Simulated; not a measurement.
# free-standing square Co monolayer, spacing 3.0 A: which magnetic order is lowest

Aim: find out whether free-standing square Co monolayer, spacing 3.0 A carries moments, and which collinear order costs least.

Calculated with an electronic-structure code; PBE; plane-wave spin-polarised DFT, collinear, PAW, self-consistent single point; PAW set soft_1.

**1. The starting structure**

The cell holds 1 atom: 1 Co. Cell: a = 3.000 Å, b = 3.000 Å, c = 14.000 Å, α = 90.0°, β = 90.0°, γ = 90.0°. model lattice. Vacuum lies along c.

**2. Order 1, typed as ferro +**

The first start has every moment pointing the same way.

input.yaml

```yaml
crystal:
  lattice:
    - [3.0, 0.0, 0.0]
    - [0.0, 3.0, 0.0]
    - [0.0, 0.0, 14.0]
  atoms:
    - { symbol: Co, position: [0.0, 0.0, 0.5], spin: 2.0 }
magnetization:
  spin_polarized: true
kpoints:
  mp_grid: { grid: [12, 12, 1] }
hamiltonian:
  xc: pbe
  pseudopotentials: { kind: paw, paw: { folder: soft_1 } }
scf:
  occupations: { method: fermi_dirac, width: 0.05 }
  lower_state_search: "off"
checkpoint:
  write: ground.run
  compress: false
  write_wavefunctions: false
  write_every: 100000
```

On the command line:

```console
$ dft run input.yaml --threads 4 --pin off --max-ram 8192MiB --backend cpu --events-out ev --progress --plain --runs-dir out
```

Numbers of over 12 decimals in the logs are rounded to 6 here.

The log of the run:

```text
Engine: dft, aarch64-unknown-linux-gnu
Pseudopotentials: kind: paw
Pseudopotential: Co, paw, valence charge 17, recommended cutoff 420 eV (normal), soft_1/Co.paw
Functional definition: PBE
  parameter kappa = 0.804
  parameter beta = 0.066725
  exchange = pbe_x(kappa = kappa, mu = beta*pi^2/3)
  correlation = pbe_c(beta = beta)
Crystal: 1 atoms, lattice volume = 126.000 Å³
Basis set: ecut = 420 eV, 2407 PW (Γ)
Bands: 14, of which v1, the nominal top of the filled ones, is band 9 counted from 1 (8 counted from 0)
Symmetry: 16 space group operations
Space group: P4/mmm (ITA 123), of the structure as read, at distance tolerance 5.0e-5 Å
Magnetic group: BNS 123.339 (UNI 999), of the structure as read, at distance tolerance 5.0e-5 Å
k-points: 28 of 144
Non-local potential: Co, projectors of the file, l = 0: 3, l = 1: 2, l = 2: 3, l = 3: 1
PAW form: soft (Blöchl's): semilocal exchange-correlation on the pseudo side does not see the compensation charge
PAW one-centre angular grid: Co, 590 points (default); XC on 64 Gauss nodes
Initial density: superposition of atomic densities (neutral atoms: chi_scale 0, normalization atom)
Starting moments: Σ|m| = 2 μB on 1 of 1 site
Initial wavefunctions: pseudopotential atomic-orbital guess
Functional: x = pbe(κ = 0.804, μ = 0.219515), c = pbe(β = 0.066725)
SCF iter   1: F=—  HF=-5123.628951 eV  |F-HF|=—  |Δ(HF+E_count)|=         —  Δρ=5.41e-2 (↑3.95e-2 ↓5.41e-2)  dr2=7.90e0  dr2_m=8.81e-2  M=1.670 μB ∫|m|=1.683 μB  β_m=0.30  ethr=3.10e-3  ⟨swp⟩=5.3  Hψ=4245  notcnv=0
preconditioner: auto → LDOS  [metal: Δε(μ)=0.003 eV  Ē_g=7.279 eV  σ=0.050 eV  W_gap=0.01  n_scr=8 (ndim 8)  ℏωp=9.9 eV  f_vac=0.696  D(μ)=8.15/eV (n_scr^D=94)]
spin=Collinear: LDOS preconditioning applied to the charge; magnetization (m = ρ↑ − ρ↓) channel mixes plain (no charge-response kernel on spin).
SCF iter   2: F=—  HF=-5123.075781 eV  |F-HF|=—  |Δ(HF+E_count)|=   5.53e-1  Δρ=2.93e-2 (↑2.93e-2 ↓1.96e-2)  dr2=2.55e0  dr2_m=4.03e-2  M=1.924 μB ∫|m|=1.931 μB  β_m=1.00  ethr=3.10e-3  ⟨swp⟩=2.0  Hψ=1741  notcnv=0  defer=27
SCF iter   3: F=—  HF=-5122.831157 eV  |F-HF|=—  |Δ(HF+E_count)|=   2.45e-1  Δρ=1.73e-2 (↑1.73e-2 ↓5.28e-3)  dr2=6.84e-1  dr2_m=6.06e-2  M=1.975 μB ∫|m|=2.052 μB  β_m=1.00  ethr=3.10e-3  ⟨swp⟩=2.7  Hψ=1305  notcnv=0  defer=27
SCF iter   4: F=—  HF=-5122.741110 eV  |F-HF|=—  |Δ(HF+E_count)|=   9.00e-2  Δρ=1.76e-2 (↑5.31e-3 ↓1.76e-2)  dr2=1.84e-1  dr2_m=1.15e-1  M=2.220 μB ∫|m|=2.300 μB  β_m=1.00  ethr=3.10e-3  ⟨swp⟩=2.6  Hψ=1366  notcnv=0  defer=26
SCF iter   5: F=—  HF=-5122.786600 eV  |F-HF|=—  |Δ(HF+E_count)|=   4.55e-2  Δρ=3.74e-3 (↑2.31e-3 ↓3.74e-3)  dr2=1.50e-2  dr2_m=3.81e-3  M=2.210 μB ∫|m|=2.290 μB  β_m=0.30  ethr=1.08e-3  ⟨swp⟩=3.0  Hψ=1608  notcnv=0  defer=17
SCF iter   6: F=—  HF=-5122.851492 eV  |F-HF|=—  |Δ(HF+E_count)|=   6.49e-2  Δρ=4.39e-3 (↑8.06e-4 ↓4.39e-3)  dr2=7.16e-3  dr2_m=5.82e-3  M=2.209 μB ∫|m|=2.291 μB  β_m=0.30  ethr=8.85e-5  ⟨swp⟩=2.6  Hψ=1371  notcnv=0  defer=15
Mixer restart at iter 6: flushing history
spin-set hold released at iteration 6 (site moments contracting): the magnetisation degrees of freedom join the quasi-Newton model from the next iteration; the mixer history was flushed
SCF iter   7: F=—  HF=-5122.891402 eV  |F-HF|=—  |Δ(HF+E_count)|=   3.99e-2  Δρ=5.15e-3 (↑7.57e-4 ↓5.15e-3)  dr2=9.98e-3  dr2_m=7.72e-3  M=2.219 μB ∫|m|=2.302 μB  β_m=0.65  ethr=4.21e-5  ⟨swp⟩=2.3  Hψ=1190  notcnv=0  defer=14
SCF iter   8: F=—  HF=-5122.973330 eV  |F-HF|=—  |Δ(HF+E_count)|=   8.19e-2  Δρ=3.87e-3 (↑4.09e-4 ↓3.87e-3)  dr2=4.60e-3  dr2_m=4.75e-3  M=2.199 μB ∫|m|=2.285 μB  β_m=0.82  ethr=4.21e-5  ⟨swp⟩=2.0  Hψ=1613  notcnv=0  defer=14
SCF iter   9: F=—  HF=-5122.984686 eV  |F-HF|=—  |Δ(HF+E_count)|=   1.14e-2  Δρ=1.40e-3 (↑4.41e-4 ↓1.40e-3)  dr2=1.13e-3  dr2_m=5.70e-4  M=2.206 μB ∫|m|=2.290 μB  β_m=0.91  ethr=2.71e-5  ⟨swp⟩=2.0  Hψ=1814  notcnv=0  defer=14
SCF iter  10: F=—  HF=-5122.986016 eV  |F-HF|=—  |Δ(HF+E_count)|=   1.33e-3  Δρ=1.37e-3 (↑6.21e-4 ↓1.37e-3)  dr2=2.86e-3  dr2_m=2.07e-4  M=2.192 μB ∫|m|=2.275 μB  β_m=0.75  ethr=6.64e-6  ⟨swp⟩=2.0  Hψ=1540  notcnv=0  defer=14
SCF iter  11: F=—  HF=-5122.985774 eV  |F-HF|=—  |Δ(HF+E_count)|=   2.41e-4  Δρ=2.77e-4 (↑1.37e-4 ↓2.77e-4)  dr2=1.42e-4  dr2_m=1.25e-5  M=2.199 μB ∫|m|=2.281 μB  β_m=0.82  ethr=6.64e-6  ⟨swp⟩=2.1  Hψ=1324  notcnv=0  defer=14
SCF iter  12: F=—  HF=-5122.985785 eV  |F-HF|=—  |Δ(HF+E_count)|=   1.06e-5  Δρ=7.06e-5 (↑4.95e-5 ↓7.06e-5)  dr2=4.21e-6  dr2_m=2.39e-6  M=2.202 μB ∫|m|=2.283 μB  β_m=0.91  ethr=8.33e-7  ⟨swp⟩=2.2  Hψ=996  notcnv=0  defer=14
SCF iter  13: F=—  HF=-5122.985797 eV  |F-HF|=—  |Δ(HF+E_count)|=   1.18e-5  Δρ=5.10e-5 (↑1.63e-5 ↓5.10e-5)  dr2=2.91e-6  dr2_m=4.70e-7  M=2.203 μB ∫|m|=2.284 μB  β_m=0.94  ethr=2.48e-8  ⟨swp⟩=2.0  Hψ=1239  notcnv=0  defer=14
SCF iter  14: F=—  HF=-5122.985797 eV  |F-HF|=—  |Δ(HF+E_count)|=   3.61e-7  Δρ=9.46e-6 (↑3.14e-6 ↓9.46e-6)  dr2=1.11e-7  dr2_m=1.60e-8  M=2.203 μB ∫|m|=2.283 μB  β_m=0.96  ethr=1.71e-8  ⟨swp⟩=2.0  Hψ=889  notcnv=0  defer=14
SCF iter  15: F=-5122.985797 eV  HF=-5122.985797 eV  |F-HF|=1.05e-10  |Δ(HF+E_count)|=   8.06e-8  Δρ=1.00e-6 (↑3.77e-7 ↓1.00e-6)  dr2=5.47e-10  dr2_m=2.99e-10  M=2.203 μB ∫|m|=2.283 μB  ethr=5.88e-10  ⟨swp⟩=2.2  Hψ=1502  notcnv=0
SCF 1 converged in 15 iterations: F = -5122.985797 eV  dr2 = 5.47e-10
  greatest PAW one-centre occupation: 1.003 electrons in one spin orbital (limit 2), on the Co atom at site 0 (counted from 0), in its partial waves of l = 1
SCF converged after 15 iterations
Magnetization: 2.2026 μB (9.6013 up, 7.3987 down)
Absolute magnetization: 2.2834 μB (∫|ρ↑−ρ↓|, with the PAW one-centre terms)
Spin contamination: 0.0411 ħ² per cell (⟨S²⟩ above its minimum at these occupations)
Per-site moments (μB) at R_I (Å): [(2.201974, 1.2375)]
Free energy (F): -5122.985797 eV
Harris-Foulkes:  -5122.985797 eV  (|F-HF|=1.05e-10)
Internal energy: -5122.959738 eV  (E = F + TS)
E sigma→0 (E₀):  -5122.972768 eV
Entropy (-TS):   -0.026059 eV (-26.059 meV/atom)
Fermi energy:    -2.214816 eV
--- Per-component energies (eV) ---
  E_band       = -588.239046
  E_kinetic    = 285.062437
  E_local      = -9101.615565  (includes V_loc(G=0)·N_el)
  E_nonlocal   = 443.103350
  E_hartree    = 4230.921436
  E_xc         = -85.951360
  E_vxc        = -110.043214  (∫ρ·V_xc dr)
  E_paw        = -1578.808459  (= ΣΔE_a)
  E_vpaw       = -566.590314  (= ΣTr[D̂ρ^β])
  E_aug_tail   = -0.000013  (compensation charges beyond the density's cutoff)
  E_ewald      = 684.328437
  E_smearing   = -0.026059  (= −TS)
  E_closure    = 0.000000  (closes the sum)
  Σ components = -5122.985797   (vs F -5122.985797, Δ=0.00e0)
```

Run time: 4 s. Hardware: 4 threads of Arm Neoverse N1, shared host; peak memory 0.37 GiB.

Reading the cycles: dr2 is the Hartree energy of the density residual (eV), the measure of convergence; HF is the Harris–Foulkes estimate of the energy, which meets the free energy F at convergence.

Site moment by atom:

| atom | site moment (μB) |
| --- | --- |
| Co1 | 2.20 |

The run ends ferromagnetic, with moments up to 2.20 μB.

**3. Order 2, typed as antiferro q=(1/2,1/2,0) +−**

Wavevectors q are in fractions of the reciprocal vectors of the first cell as typed.

Opposed moments come next; the k mesh has the same density, so that energies compare.

This order needs a doubled cell of 2 atoms.

input.yaml, the sections that differ from step 2:

```yaml
crystal:
  lattice:
    - [6.0, 0.0, 0.0]
    - [3.0, 3.0, 0.0]
    - [0.0, 0.0, 14.0]
  atoms:
    - { symbol: Co, position: [0.0, 0.0, 0.5], spin: 2.0 }
    - { symbol: Co, position: [0.5, 0.0, 0.5], spin: -2.0 }
kpoints:
  mp_grid: { grid: [6, 12, 1] }
# magnetization, hamiltonian, scf, checkpoint: as in step 2
```

The log of the run:

```text
[...]
Crystal: 2 atoms, lattice volume = 252.000 Å³
Basis set: ecut = 420 eV, 4927 PW (Γ)
Bands: 23, of which v1, the nominal top of the filled ones, is band 17 counted from 1 (16 counted from 0)
Symmetry: 16 space group operations
[...]
k-points: 16 of 72
[...]
Starting moments: Σ|m| = 4 μB on 2 of 2 sites
Starting magnetic order: antiferromagnet; a translation exchanges its spin sublattices: spin-degenerate at every k-point
[...]
the translation (0.5, 0, 0) carries every atom to within crystal.symmetry.tolerance of an atom of its element with the starting moment reversed, but both spin channels are solved: the dense FFT box has an odd point count along it
SCF iter   1: F=—  HF=-10246.949817 eV  |F-HF|=—  |Δ(HF+E_count)|=         —  Δρ=5.02e-2 (↑5.02e-2 ↓5.02e-2)  dr2=1.72e1  dr2_m=3.80e-1  M=-0.000 μB ∫|m|=3.360 μB  β_m=0.30  ethr=3.10e-3  ⟨swp⟩=6.3  Hψ=3475  notcnv=0
[...]
SCF iter  17: F=-10245.858357 eV  HF=-10245.858357 eV  |F-HF|=2.30e-8  |Δ(HF+E_count)|=   3.04e-8  Δρ=3.62e-6 (↑3.62e-6 ↓1.74e-6)  dr2=3.25e-8  dr2_m=1.02e-8  M=-0.000 μB ∫|m|=4.507 μB  ethr=2.94e-10  ⟨swp⟩=1.4  Hψ=1622  notcnv=0
SCF 1 converged in 17 iterations: F = -10245.858357 eV  dr2 = 3.25e-8
[...]
SCF converged after 17 iterations
Magnetization: -0.0000 μB (17.0000 up, 17.0000 down)
Absolute magnetization: 4.5069 μB (∫|ρ↑−ρ↓|, with the PAW one-centre terms)
[...]
Per-site moments (μB) at R_I (Å): [(2.148834, 1.2375), (-2.148878, 1.2375)]
Free energy (F): -10245.858357 eV
[...]
Internal energy: -10245.824826 eV  (E = F + TS)
E sigma→0 (E₀):  -10245.841592 eV
Entropy (-TS):   -0.033531 eV (-16.766 meV/atom)
Fermi energy:    -2.207466 eV
[...]
```

The job ended after 7.9 s (4 threads; peak memory 0.57 GiB; 26 s of CPU time).

Site moment by atom:

| atom | site moment (μB) |
| --- | --- |
| Co1 | 2.15 |
| Co2 | -2.15 |

The run ends antiferromagnetic, with moments up to 2.15 μB, 56.6 meV an atom above the first run in free energy.

**4. Run 3 (antiferro q=(0,1/2,0) +−)**

A self-consistent run from these starting moments shows which magnetic state they lead to.

The cell is doubled to 2 atoms to hold this order.

This run holds the same structure in another cell (a 6.000 → 3.000 Å, b 4.243 → 6.000 Å, γ 45.0 → 90.0°).

input.yaml, the sections that differ from step 3:

```yaml
crystal:
  lattice:
    - [3.0, 0.0, 0.0]
    - [0.0, 6.0, 0.0]
    - [0.0, 0.0, 14.0]
  atoms:
    - { symbol: Co, position: [0.0, 0.0, 0.5], spin: 2.0 }
    - { symbol: Co, position: [0.0, 0.5, 0.5], spin: -2.0 }
kpoints:
  mp_grid: { grid: [12, 6, 1] }
# magnetization, hamiltonian, scf, checkpoint: as in step 3
```

The log of the run:

```text
[...]
Crystal: 2 atoms, lattice volume = 252.000 Å³
Basis set: ecut = 420 eV, 4873 PW (Γ)
Bands: 23, of which v1, the nominal top of the filled ones, is band 17 counted from 1 (16 counted from 0)
Symmetry: 8 space group operations
[...]
k-points: 28 of 72
[...]
Starting moments: Σ|m| = 4 μB on 2 of 2 sites
[...]
SCF converged after 20 iterations
Magnetization: 0.0000 μB (17.0000 up, 17.0000 down)
Absolute magnetization: 4.5882 μB (∫|ρ↑−ρ↓|, with the PAW one-centre terms)
[...]
Per-site moments (μB) at R_I (Å): [(2.203232, 1.2375), (-2.203187, 1.2375)]
Free energy (F): -10245.883142 eV
[...]
Internal energy: -10245.847371 eV  (E = F + TS)
E sigma→0 (E₀):  -10245.865256 eV
Entropy (-TS):   -0.035771 eV (-17.885 meV/atom)
Fermi energy:    -2.154479 eV
[...]
```

Elapsed: 15 s, on 4 threads; peak memory 0.63 GiB; 46 s of CPU time.

Site moment by atom:

| atom | site moment (μB) |
| --- | --- |
| Co1 | 2.20 |
| Co2 | -2.20 |

The run ends antiferromagnetic, with moments up to 2.20 μB, 44.2 meV an atom above the first run in free energy.

**5. The states side by side**

Lowest of the starts tried; no proof of the ground state. Ranking, by row:

| typed order | final state | order kept | energy over the lowest (meV an atom) | energy (meV a magnetic atom) | largest moment (μB) | net moment (μB a cell) | atoms |
| --- | --- | --- | --- | --- | --- | --- | --- |
| ferro + | ferromagnetic | yes | 0 | 0 | 2.202 | 2.203 | 1 |
| antiferro q=(0,1/2,0) +- | antiferromagnetic | yes | 44.23 | 44.23 | 2.203 | 0 | 2 |
| antiferro q=(1/2,1/2,0) +- | antiferromagnetic | yes | 56.62 | 56.62 | 2.149 | 0 | 2 |

**6. Do the couplings give these energies?**

Couplings from a run on the lowest state (constrained moments), for some of the shells:

| pair | distance (Å) | mean J (meV) | range within the shell (meV) |
| --- | --- | --- | --- |
| Co–Co | 3.00 | 9.79 | 0 |
| Co–Co | 4.24 | 2.77 | 0 |

With E = −Σ J e·e over ordered pairs, summed pair by pair out to 6.00 Å, the orders cost (meV a magnetic atom):

| typed order | self-consistent | from the couplings |
| --- | --- | --- |
| ferro + | 0.0 | 0.0 |
| antiferro q=(0,1/2,0) +- | 44.2 | 61.3 |
| antiferro q=(1/2,1/2,0) +- | 56.6 | 78.3 |

**7. Summary of results**

```
lowest state found                : ferromagnetic (typed ferro +)
largest site moment in that state : 2.20 μB
net moment a cell in that state   : 2.2 μB
next state                        : antiferromagnetic, 44.2 meV a magnetic atom higher
```

What this shows: Of the runs that finished, the ferromagnetic state from the start «ferro +» lies lowest, with moments up to 2.20 μB, 44 meV a magnetic atom below the next, an antiferromagnetic state. The moments on Co change by no more than 3 % between the orders, so they keep their size. The couplings rank the orders as the self-consistent runs do; the largest miss is 21.7 meV, on an order at 56.6 meV.

To bear in mind: Only free energies at a smearing of 0.05 eV are compared; with states at the Fermi level the differences shift at zero width. Only the starts of this study were tried; further patterns, canted and longer-period orders are not in the ranking. The program's own search for lower states was off in the run that this rests on.

[Logs and program files are shortened in this print: banners, set-up blocks, solver, clock and traceback lines can be left out without a mark of their own.]

[Logs are printed without paths, hosts, clocks, repeated set-up lines and the standing remarks that a program may print on its own settings, such as how far it seeks lower states.]

[Hosts, paths, dates, database ids (printed as entryN), source tags and the programs' standing remarks are cut or masked in the printed files.]

[Where a cell is said to come from a database of computed structures, the database is the Materials Project.]
